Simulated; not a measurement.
# Nb(100) with 4 layers of random Nb-Re, 2x2: scattering by chemical disorder

How strongly does chemical disorder scatter in Nb(100) with 4 layers of random Nb-Re, 2x2?

Program: an electronic-structure code. Level of theory: plane-wave DFT, PBE, PAW files; ballistic transport by layer matching (Landauer), zero bias; PAW set soft_1. Results are calculated unless marked as measured.

### 1. The starting structure

The cell holds 56 atoms: 44 Nb and 12 Re. Its edges and angles: a = 6.613 Å, b = 6.613 Å, c = 23.144 Å, α = 90.0°, β = 90.0°, γ = 90.0°. It derives from Nb. Regions: lead, 40 atoms (40 Nb); scattering region, 16 atoms (12 Re and 4 Nb). The structure is stacked along c, and the current runs across the ab planes.

### 2. With 4 alloy layers

In 4 layers a share of 0.75 of the sites is given to Re at random. The layers about the cell's end stay perfect and serve as the lead. Energies from -0.05 to 0.05 eV in steps of 0.05 eV are too few for the program's thermal sum, so it prints no conductance; for a metal the transmission near the Fermi level serves, at a fraction of the cost.

input.yaml

```yaml
crystal:
  lattice:
    - [6.6126, 0.0, 0.0]
    - [0.0, 6.6126, 0.0]
    - [0.0, 0.0, 23.1441]
  atoms:
    - { symbol: Nb, position: [0.0, 0.0, 0.0357142857] }
    - { symbol: Nb, position: [0.0, 0.5, 0.0357142857] }
    - { symbol: Nb, position: [0.5, 0.0, 0.0357142857] }
    - { symbol: Nb, position: [0.5, 0.5, 0.0357142857] }
    - { symbol: Nb, position: [0.25, 0.25, 0.1071428571] }
    - { symbol: Nb, position: [0.25, 0.75, 0.1071428571] }
    - { symbol: Nb, position: [0.75, 0.25, 0.1071428571] }
    - { symbol: Nb, position: [0.75, 0.75, 0.1071428571] }
    - { symbol: Nb, position: [0.0, 0.0, 0.1785714286] }
    - { symbol: Nb, position: [0.0, 0.5, 0.1785714286] }
    - { symbol: Nb, position: [0.5, 0.0, 0.1785714286] }
    - { symbol: Nb, position: [0.5, 0.5, 0.1785714286] }
    - { symbol: Nb, position: [0.25, 0.25, 0.25] }
    - { symbol: Nb, position: [0.25, 0.75, 0.25] }
    - { symbol: Nb, position: [0.75, 0.25, 0.25] }
    - { symbol: Nb, position: [0.75, 0.75, 0.25] }
    - { symbol: Nb, position: [0.0, 0.0, 0.3214285714] }
    - { symbol: Nb, position: [0.0, 0.5, 0.3214285714] }
    - { symbol: Nb, position: [0.5, 0.0, 0.3214285714] }
    - { symbol: Nb, position: [0.5, 0.5, 0.3214285714] }
    - { symbol: Re, position: [0.25, 0.25, 0.3928571429] }
    - { symbol: Nb, position: [0.25, 0.75, 0.3928571429] }
    - { symbol: Re, position: [0.75, 0.25, 0.3928571429] }
    - { symbol: Re, position: [0.75, 0.75, 0.3928571429] }
    - { symbol: Re, position: [0.0, 0.0, 0.4642857143] }
    - { symbol: Nb, position: [0.0, 0.5, 0.4642857143] }
    - { symbol: Re, position: [0.5, 0.0, 0.4642857143] }
    - { symbol: Re, position: [0.5, 0.5, 0.4642857143] }
    - { symbol: Re, position: [0.25, 0.25, 0.5357142857] }
    - { symbol: Re, position: [0.25, 0.75, 0.5357142857] }
    - { symbol: Nb, position: [0.75, 0.25, 0.5357142857] }
    - { symbol: Re, position: [0.75, 0.75, 0.5357142857] }
    - { symbol: Re, position: [0.0, 0.0, 0.6071428571] }
    - { symbol: Re, position: [0.0, 0.5, 0.6071428571] }
    - { symbol: Nb, position: [0.5, 0.0, 0.6071428571] }
    - { symbol: Re, position: [0.5, 0.5, 0.6071428571] }
    - { symbol: Nb, position: [0.25, 0.25, 0.6785714286] }
    - { symbol: Nb, position: [0.25, 0.75, 0.6785714286] }
    - { symbol: Nb, position: [0.75, 0.25, 0.6785714286] }
    - { symbol: Nb, position: [0.75, 0.75, 0.6785714286] }
    - { symbol: Nb, position: [0.0, 0.0, 0.75] }
    - { symbol: Nb, position: [0.0, 0.5, 0.75] }
    - { symbol: Nb, position: [0.5, 0.0, 0.75] }
    - { symbol: Nb, position: [0.5, 0.5, 0.75] }
    - { symbol: Nb, position: [0.25, 0.25, 0.8214285714] }
    - { symbol: Nb, position: [0.25, 0.75, 0.8214285714] }
    - { symbol: Nb, position: [0.75, 0.25, 0.8214285714] }
    - { symbol: Nb, position: [0.75, 0.75, 0.8214285714] }
    - { symbol: Nb, position: [0.0, 0.0, 0.8928571429] }
    - { symbol: Nb, position: [0.0, 0.5, 0.8928571429] }
    - { symbol: Nb, position: [0.5, 0.0, 0.8928571429] }
    - { symbol: Nb, position: [0.5, 0.5, 0.8928571429] }
    - { symbol: Nb, position: [0.25, 0.25, 0.9642857143] }
    - { symbol: Nb, position: [0.25, 0.75, 0.9642857143] }
    - { symbol: Nb, position: [0.75, 0.25, 0.9642857143] }
    - { symbol: Nb, position: [0.75, 0.75, 0.9642857143] }
kpoints:
  mp_grid: { grid: [4, 4, 1] }
hamiltonian:
  xc: pbe
  pseudopotentials: { kind: paw, paw: { folder: soft_1 } }
scf:
  occupations: { method: fermi_dirac, width: 0.1 }
output:
  transmission: { leads: [[0, 4]], kmesh: [8, 8], e_range: [-0.05, 0.05], de: 0.05 }
  write_potential: true
  write_density: true
  volumetric_format: npy
```

Command:

```bash
> dft run input.yaml --threads 4 --pin off --max-ram 15360MiB --backend cpu --events-out ev --progress --plain --runs-dir out
```

Numbers of over 12 decimals in the logs are rounded to 6 here.

Output:

```text
Engine: dft, aarch64-unknown-linux-gnu
Pseudopotentials: kind: paw
Pseudopotential: Nb, paw, valence charge 13, recommended cutoff 420 eV (normal), soft_1/Nb.paw
Pseudopotential: Re, paw, valence charge 15, recommended cutoff 420 eV (normal), soft_1/Re.paw
Functional definition: PBE
  parameter kappa = 0.804
  parameter beta = 0.066725
  exchange = pbe_x(kappa = kappa, mu = beta*pi^2/3)
  correlation = pbe_c(beta = beta)
Crystal: 56 atoms, lattice volume = 1012.010 Å³
Basis set: ecut = 420 eV, 19757 PW (Γ)
Bands: 452, of which v1, the nominal top of the filled ones, is band 376 counted from 1 (375 counted from 0)
Symmetry: 4 space group operations
Space group: C2/m (ITA 12), of the structure as read, at distance tolerance 1.0e-4 Å
k-points: 7 of 16
Non-local potential: Nb, projectors of the file, l = 0: 3, l = 1: 2, l = 2: 2, l = 3: 1
Non-local potential: Re, projectors of the file, l = 0: 3, l = 1: 2, l = 2: 2, l = 3: 1
PAW form: soft (Blöchl's): semilocal exchange-correlation on the pseudo side does not see the compensation charge
PAW one-centre angular grid: Nb, 590 points (default); XC on 64 Gauss nodes
PAW one-centre angular grid: Re, 590 points (default); XC on 64 Gauss nodes
Initial density: superposition of atomic densities (chi_scale 0.1, normalization cell, long waves of neutral atoms (reshape's long-wave potential 7.13 eV rms, cloud 3.15 Å wide))
Initial wavefunctions: pseudopotential atomic-orbital guess
Functional: x = pbe(κ = 0.804, μ = 0.219515), c = pbe(β = 0.066725)
SCF iter   1: F=—  HF=-330780.570345 eV  |F-HF|=—  |Δ(HF+E_count)|=         —  Δρ=9.74e-2  dr2=1.79e3  ethr=3.10e-3  ⟨swp⟩=4.9  Hψ=10210  notcnv=0  defer=2
preconditioner: auto → Kerker (q_TF=auto, 2.597 Å⁻¹)  [metal: Δε(μ)=0.006 eV  Ē_g=4.118 eV  σ=0.100 eV  W_gap=0.01  n_scr=294 (ndim 8)  ℏωp=20.4 eV  f_vac=0.000  D(μ)=46.91/eV (n_scr^D=408)]
SCF iter   2: F=—  HF=-330749.493024 eV  |F-HF|=—  |Δ(HF+E_count)|=    3.11e1  Δρ=5.63e-2  dr2=6.13e2  ethr=3.10e-3  ⟨swp⟩=4.4  Hψ=7569  notcnv=0  defer=36
SCF iter   3: F=—  HF=-330734.221024 eV  |F-HF|=—  |Δ(HF+E_count)|=    1.53e1  Δρ=1.05e-2  dr2=2.13e1  ethr=3.10e-3  ⟨swp⟩=5.9  Hψ=12326  notcnv=0  defer=9
SCF iter   4: F=—  HF=-330733.711339 eV  |F-HF|=—  |Δ(HF+E_count)|=   5.10e-1  Δρ=2.69e-3  dr2=1.08e-1  ethr=2.84e-3  ⟨swp⟩=4.4  Hψ=4540  notcnv=0
SCF iter   5: F=—  HF=-330733.703619 eV  |F-HF|=—  |Δ(HF+E_count)|=   7.72e-3  Δρ=7.65e-4  dr2=7.63e-2  ethr=1.44e-5  ⟨swp⟩=2.7  Hψ=4919  notcnv=0  defer=1
SCF iter   6: F=—  HF=-330733.700762 eV  |F-HF|=—  |Δ(HF+E_count)|=   2.86e-3  Δρ=2.82e-4  dr2=1.32e-3  ethr=1.02e-5  ⟨swp⟩=1.0  Hψ=3232  notcnv=0
SCF iter   7: F=—  HF=-330733.700601 eV  |F-HF|=—  |Δ(HF+E_count)|=   1.61e-4  Δρ=5.74e-5  dr2=2.89e-4  ethr=1.75e-7  ⟨swp⟩=2.3  Hψ=5533  notcnv=0
SCF iter   8: F=—  HF=-330733.700575 eV  |F-HF|=—  |Δ(HF+E_count)|=   2.56e-5  Δρ=1.10e-5  dr2=1.66e-5  ethr=3.85e-8  ⟨swp⟩=1.0  Hψ=3164  notcnv=0
SCF iter   9: F=—  HF=-330733.699891 eV  |F-HF|=—  |Δ(HF+E_count)|=   6.85e-4  Δρ=3.03e-6  dr2=3.62e-7  ethr=2.21e-9  ⟨swp⟩=1.3  Hψ=3166  notcnv=0
SCF iter  10: F=-330733.699891 eV  HF=-330733.699891 eV  |F-HF|=8.85e-9  |Δ(HF+E_count)|=   2.22e-8  Δρ=5.99e-7  dr2=1.05e-8  ethr=1.33e-11  ⟨swp⟩=11.4  Hψ=8904  notcnv=0
SCF 1 converged in 10 iterations: F = -330733.699891 eV  dr2 = 1.05e-8
  greatest PAW one-centre occupation: 1.000 electrons in one spin orbital (limit 2), on the Re atom at site 31 (counted from 0), in its partial waves of l = 0
transmission: 90 of 882 steps passed
transmission: 180 of 882 steps passed
[...]
transmission: 882 of 882 steps passed
SCF converged after 10 iterations
Free energy (F): -330733.699891 eV
Harris-Foulkes:  -330733.699891 eV  (|F-HF|=8.85e-9)
Internal energy: -330731.645810 eV  (E = F + TS)
E sigma→0 (E₀):  -330732.672850 eV
Entropy (-TS):   -2.054081 eV (-36.680 meV/atom)
Fermi energy:    18.136924 eV
--- Per-component energies (eV) ---
  E_band       = -4792.063968
  E_kinetic    = 22580.485280
  E_local      = -42311.679749  (includes V_loc(G=0)·N_el)
  E_nonlocal   = 5125.548507
  E_hartree    = 14529.603419
  E_xc         = -11533.974769
  E_vxc        = -12261.267959  (∫ρ·V_xc dr)
  E_paw        = -240061.231744  (= ΣΔE_a)
  E_vpaw       = -6984.356335  (= ΣTr[D̂ρ^β])
  E_aug_tail   = 0.002287  (compensation charges beyond the density's cutoff)
  E_ewald      = -79060.399042
  E_smearing   = -2.054081  (= −TS)
  E_closure    = -0.000000  (closes the sum)
  Σ components = -330733.699891   (vs F -330733.699891, Δ=0.00e0)
--- Band table (eV; the first three rows and the last of 7) ---
  k-point 0: bands = [... 372 lower, 18.4908, 18.5068, 18.5123, 18.5123, 18.5152, 18.6695, 18.6847, 18.6902, ... 72 higher]
  k-point 1: bands = [... 372 lower, 18.2547, 18.2701, 18.2859, 18.2887, 18.3177, 18.3611, 18.4043, 18.4880, ... 72 higher]
  k-point 2: bands = [... 372 lower, 18.0397, 18.0580, 18.0627, 18.0788, 18.0833, 18.1107, 18.1377, 18.1718, ... 72 higher]
  k-point 6: bands = [... 372 lower, 17.3222, 17.4229, 17.4250, 17.4681, 17.5598, 17.5688, 17.5700, 17.5722, ... 72 higher]
--- Transmission ---
  basis      : 385 plane waves across, 42 finite elements along
  points     : 21, standing for a mesh of 8 x 8
  energies   : 3 from -0.050000 to 0.050000 eV about the Fermi level, 0.050000 eV apart; the leads are filled to 0.000000 eV, and channels, transmission and decay are at 0.000000 eV
  crystal 0  : Nb4, at the sites [0, 4], period 1.6531 Å, over 16.53 Å; its Hamiltonian steps by up to 9.4 meV
    offset         : up to 0.0000 Å between an atom of the period and one for which it stands
    channels       : 1.085938e1 a spin
    conductance    : none, the energies end too early or step too widely for 300 K: set another output.transmission.e_range or a lower de, or, where they end at an eighth of basis.ecutwfc, a higher one
  junction   : crystal 0 to crystal 0, 0.70 to 22.19 Å
    transmission   : 3.501322e0 a spin
    conductance    : none, the energies end too early or step too widely for 300 K: set another output.transmission.e_range or a lower de, or, where they end at an eighth of basis.ecutwfc, a higher one
```

It took 12 min on 4 threads of Arm Neoverse V1, shared host; peak memory 8.6 GiB.

In the SCF lines HF is the Harris–Foulkes energy and dr2 the Hartree energy of the density residual, in eV; the loop may stop once dr2 is under the threshold and the program's other checks hold. Hψ counts applications of the Hamiltonian.

Numbers from this step:

| Item | Value |
| --- | --- |
| free energy | -330733.6999 eV |
| energy at zero smearing | -330732.6729 eV |
| Fermi energy | 18.14 eV |
| cell area | 43.73 Å² |
| transmission per spin nearest the Fermi level | 3.501 |
| open channels per spin nearest the Fermi level | 10.86 |
| step of the lead's potential | 9.4 meV |

Per spin. The transmission, zone mean by energy, zero at the Fermi level:

```tsv
energy (eV)	transmission, zone mean
-0.0500	3.65
0.0000	3.50
0.0500	3.40
```

Per spin. The open channels, zone mean, lead by energy, zero at the Fermi level:

```tsv
energy (eV)	open channels, zone mean, lead
-0.0500	11.7
0.0000	10.9
0.0500	10.4
```

Transmission over k1 and k2. At 0.0000 eV from the Fermi level.

Values, 8 rows by 8 columns:
```
2.07 2.06 2.18 3.17 4.65 3.36 2.25 2.16
1.99 2.18 2.72 3.66 5.75 3.65 2.86 2.25
2.58 3.17 3.66 5.26 6.18 4.95 3.65 3.36
4.43 4.65 5.75 6.18 6.89 6.18 5.75 4.65
2.58 3.36 3.65 4.95 6.18 5.26 3.66 3.17
1.99 2.25 2.86 3.65 5.75 3.66 2.72 2.18
2.07 2.16 2.25 3.36 4.65 3.17 2.18 2.06
2.41 2.07 1.99 2.58 4.43 2.58 1.99 2.07
```
Columns: k1 (b1) from -0.5 to 0.375; rows upwards: k2 (b2) from -0.5 to 0.375.

Open channels over k1 and k2. At 0.0000 eV from the Fermi level.

Ten even steps from '_' (4.0) to '@' (14.0):
```
__++++@@@@@@++++
**++**%%@@%%**++
**@@%%######%%@@
@@@@@@######@@@@
**@@%%######%%@@
**++**%%@@%%**++
__++++@@@@@@++++
____****@@****__
```
Columns: k1 (b1) from -0.5 to 0.375; rows upwards: k2 (b2) from -0.5 to 0.375.

Over the solved energies the transmission per spin lies between 3.40 and 3.65, out of 11.0 channels of the lead on average (up to 11.7).

### 3. With 8 alloy layers

In 8 layers a share of 0.75 of the sites is given to Re at random. A fresh draw is used; the growth of the resistance with length is what counts.

System of this step: Nb(100) with 8 layers of random Nb-Re, 2x2. The cell holds 72 atoms: 48 Nb and 24 Re. Its edges and angles: a = 6.613 Å, b = 6.613 Å, c = 29.757 Å, α = 90.0°, β = 90.0°, γ = 90.0°. It derives from Nb. Regions: lead, 40 atoms (40 Nb); scattering region, 32 atoms (8 Nb and 24 Re). The structure is stacked along c, and the current runs across the ab planes.

input.yaml

```yaml
crystal:
  lattice:
    - [6.6126, 0.0, 0.0]
    - [0.0, 6.6126, 0.0]
    - [0.0, 0.0, 29.7567]
  atoms:
    - { symbol: Nb, position: [0.0, 0.0, 0.0277777778] }
    - { symbol: Nb, position: [0.0, 0.5, 0.0277777778] }
    - { symbol: Nb, position: [0.5, 0.0, 0.0277777778] }
    - { symbol: Nb, position: [0.5, 0.5, 0.0277777778] }
    - { symbol: Nb, position: [0.25, 0.25, 0.0833333333] }
    - { symbol: Nb, position: [0.25, 0.75, 0.0833333333] }
    - { symbol: Nb, position: [0.75, 0.25, 0.0833333333] }
    - { symbol: Nb, position: [0.75, 0.75, 0.0833333333] }
    - { symbol: Nb, position: [0.0, 0.0, 0.1388888889] }
    - { symbol: Nb, position: [0.0, 0.5, 0.1388888889] }
    - { symbol: Nb, position: [0.5, 0.0, 0.1388888889] }
    - { symbol: Nb, position: [0.5, 0.5, 0.1388888889] }
    - { symbol: Nb, position: [0.25, 0.25, 0.1944444444] }
    - { symbol: Nb, position: [0.25, 0.75, 0.1944444444] }
    - { symbol: Nb, position: [0.75, 0.25, 0.1944444444] }
    - { symbol: Nb, position: [0.75, 0.75, 0.1944444444] }
    - { symbol: Nb, position: [0.0, 0.0, 0.25] }
    - { symbol: Nb, position: [0.0, 0.5, 0.25] }
    - { symbol: Nb, position: [0.5, 0.0, 0.25] }
    - { symbol: Nb, position: [0.5, 0.5, 0.25] }
    - { symbol: Nb, position: [0.25, 0.25, 0.3055555556] }
    - { symbol: Re, position: [0.25, 0.75, 0.3055555556] }
    - { symbol: Re, position: [0.75, 0.25, 0.3055555556] }
    - { symbol: Re, position: [0.75, 0.75, 0.3055555556] }
    - { symbol: Re, position: [0.0, 0.0, 0.3611111111] }
    - { symbol: Re, position: [0.0, 0.5, 0.3611111111] }
    - { symbol: Re, position: [0.5, 0.0, 0.3611111111] }
    - { symbol: Nb, position: [0.5, 0.5, 0.3611111111] }
    - { symbol: Re, position: [0.25, 0.25, 0.4166666667] }
    - { symbol: Re, position: [0.25, 0.75, 0.4166666667] }
    - { symbol: Re, position: [0.75, 0.25, 0.4166666667] }
    - { symbol: Nb, position: [0.75, 0.75, 0.4166666667] }
    - { symbol: Re, position: [0.0, 0.0, 0.4722222222] }
    - { symbol: Re, position: [0.0, 0.5, 0.4722222222] }
    - { symbol: Nb, position: [0.5, 0.0, 0.4722222222] }
    - { symbol: Re, position: [0.5, 0.5, 0.4722222222] }
    - { symbol: Re, position: [0.25, 0.25, 0.5277777778] }
    - { symbol: Re, position: [0.25, 0.75, 0.5277777778] }
    - { symbol: Re, position: [0.75, 0.25, 0.5277777778] }
    - { symbol: Re, position: [0.75, 0.75, 0.5277777778] }
    - { symbol: Nb, position: [0.0, 0.0, 0.5833333333] }
    - { symbol: Re, position: [0.0, 0.5, 0.5833333333] }
    - { symbol: Nb, position: [0.5, 0.0, 0.5833333333] }
    - { symbol: Re, position: [0.5, 0.5, 0.5833333333] }
    - { symbol: Re, position: [0.25, 0.25, 0.6388888889] }
    - { symbol: Re, position: [0.25, 0.75, 0.6388888889] }
    - { symbol: Re, position: [0.75, 0.25, 0.6388888889] }
    - { symbol: Re, position: [0.75, 0.75, 0.6388888889] }
    - { symbol: Re, position: [0.0, 0.0, 0.6944444444] }
    - { symbol: Re, position: [0.0, 0.5, 0.6944444444] }
    - { symbol: Nb, position: [0.5, 0.0, 0.6944444444] }
    - { symbol: Nb, position: [0.5, 0.5, 0.6944444444] }
    - { symbol: Nb, position: [0.25, 0.25, 0.75] }
    - { symbol: Nb, position: [0.25, 0.75, 0.75] }
    - { symbol: Nb, position: [0.75, 0.25, 0.75] }
    - { symbol: Nb, position: [0.75, 0.75, 0.75] }
    - { symbol: Nb, position: [0.0, 0.0, 0.8055555556] }
    - { symbol: Nb, position: [0.0, 0.5, 0.8055555556] }
    - { symbol: Nb, position: [0.5, 0.0, 0.8055555556] }
    - { symbol: Nb, position: [0.5, 0.5, 0.8055555556] }
    - { symbol: Nb, position: [0.25, 0.25, 0.8611111111] }
    - { symbol: Nb, position: [0.25, 0.75, 0.8611111111] }
    - { symbol: Nb, position: [0.75, 0.25, 0.8611111111] }
    - { symbol: Nb, position: [0.75, 0.75, 0.8611111111] }
    - { symbol: Nb, position: [0.0, 0.0, 0.9166666667] }
    - { symbol: Nb, position: [0.0, 0.5, 0.9166666667] }
    - { symbol: Nb, position: [0.5, 0.0, 0.9166666667] }
    - { symbol: Nb, position: [0.5, 0.5, 0.9166666667] }
    - { symbol: Nb, position: [0.25, 0.25, 0.9722222222] }
    - { symbol: Nb, position: [0.25, 0.75, 0.9722222222] }
    - { symbol: Nb, position: [0.75, 0.25, 0.9722222222] }
    - { symbol: Nb, position: [0.75, 0.75, 0.9722222222] }
kpoints:
  mp_grid: { grid: [4, 4, 1] }
hamiltonian:
  xc: pbe
  pseudopotentials: { kind: paw, paw: { folder: soft_1 } }
scf:
  occupations: { method: fermi_dirac, width: 0.1 }
output:
  transmission: { leads: [[0, 4]], kmesh: [8, 8], e_range: [-0.05, 0.05], de: 0.05 }
  write_potential: true
  write_density: true
  volumetric_format: npy
```

Output:

```text
[...]
Crystal: 72 atoms, lattice volume = 1301.156 Å³
Basis set: ecut = 420 eV, 25467 PW (Γ)
Bands: 591, of which v1, the nominal top of the filled ones, is band 492 counted from 1 (491 counted from 0)
Symmetry: 1 space group operations
[...]
k-points: 10 of 16 (time reversal used)
[...]
SCF iter   1: F=—  HF=-479427.645734 eV  |F-HF|=—  |Δ(HF+E_count)|=         —  Δρ=9.56e-2  dr2=3.42e3  ethr=3.10e-3  ⟨swp⟩=4.1  Hψ=18609  notcnv=0
[...]
SCF iter  12: F=-479368.843974 eV  HF=-479368.843974 eV  |F-HF|=3.73e-9  |Δ(HF+E_count)|=   5.65e-9  Δρ=2.51e-7  dr2=4.00e-9  ethr=7.59e-12  ⟨swp⟩=1.0  Hψ=13597  notcnv=0
SCF 1 converged in 12 iterations: F = -479368.843974 eV  dr2 = 4.00e-9
[...]
transmission: 195 of 1904 steps passed
transmission: 381 of 1904 steps passed
[...]
transmission: 1904 of 1904 steps passed
SCF converged after 12 iterations
Free energy (F): -479368.843974 eV
[...]
Internal energy: -479366.198110 eV  (E = F + TS)
E sigma→0 (E₀):  -479367.521042 eV
Entropy (-TS):   -2.645864 eV (-36.748 meV/atom)
Fermi energy:    18.369124 eV
[...]
--- Band table (eV; the first three rows and the last of 10) ---
  k-point 0: bands = [... 488 lower, 18.6795, 18.6884, 18.6928, 18.7102, 18.7103, 18.7425, 18.7733, 18.8101, ... 95 higher]
  k-point 1: bands = [... 488 lower, 18.4314, 18.4406, 18.4698, 18.4898, 18.5145, 18.5388, 18.5748, 18.5950, ... 95 higher]
  k-point 2: bands = [... 488 lower, 18.2455, 18.2474, 18.2723, 18.2822, 18.2989, 18.3065, 18.3669, 18.4388, ... 95 higher]
  k-point 9: bands = [... 488 lower, 17.7981, 17.8037, 17.8145, 17.8194, 17.8229, 17.8327, 17.8363, 17.8431, ... 95 higher]
--- Transmission ---
  basis      : 385 plane waves across, 56 finite elements along
  points     : 34, standing for a mesh of 8 x 8
[...]
channels       : 1.085938e1 a spin
[...]
junction   : crystal 0 to crystal 0, 0.70 to 28.80 Å
    transmission   : 2.790118e0 a spin
[...]
```

Elapsed: 32 min, on 4 threads; peak memory 8.7 GiB.

This step gave:

```
free energy                                   : -479368.8440 eV
energy at zero smearing                       : -479367.5210 eV
Fermi energy                                  : 18.37 eV
transmission per spin nearest the Fermi level : 2.790
step of the lead's potential                  : 8.1 meV
```

Per spin. Transmission, zone mean against energy, zero at the Fermi level:

```tsv
energy (eV)	transmission, zone mean
-0.0500	2.87
0.0000	2.79
0.0500	2.72
```

Over the solved energies the transmission per spin lies between 2.72 and 2.87, out of 11.0 channels of the lead on average (up to 11.7).

(Part 1 of 2 ends here.)

[Logs are printed without paths, hosts, clocks, repeated set-up lines and the standing remarks that a program may print on its own settings, such as how far it seeks lower states.]

[Hosts, paths, dates, database ids (printed as entryN), source tags and the programs' standing remarks are cut or masked in the printed files.]
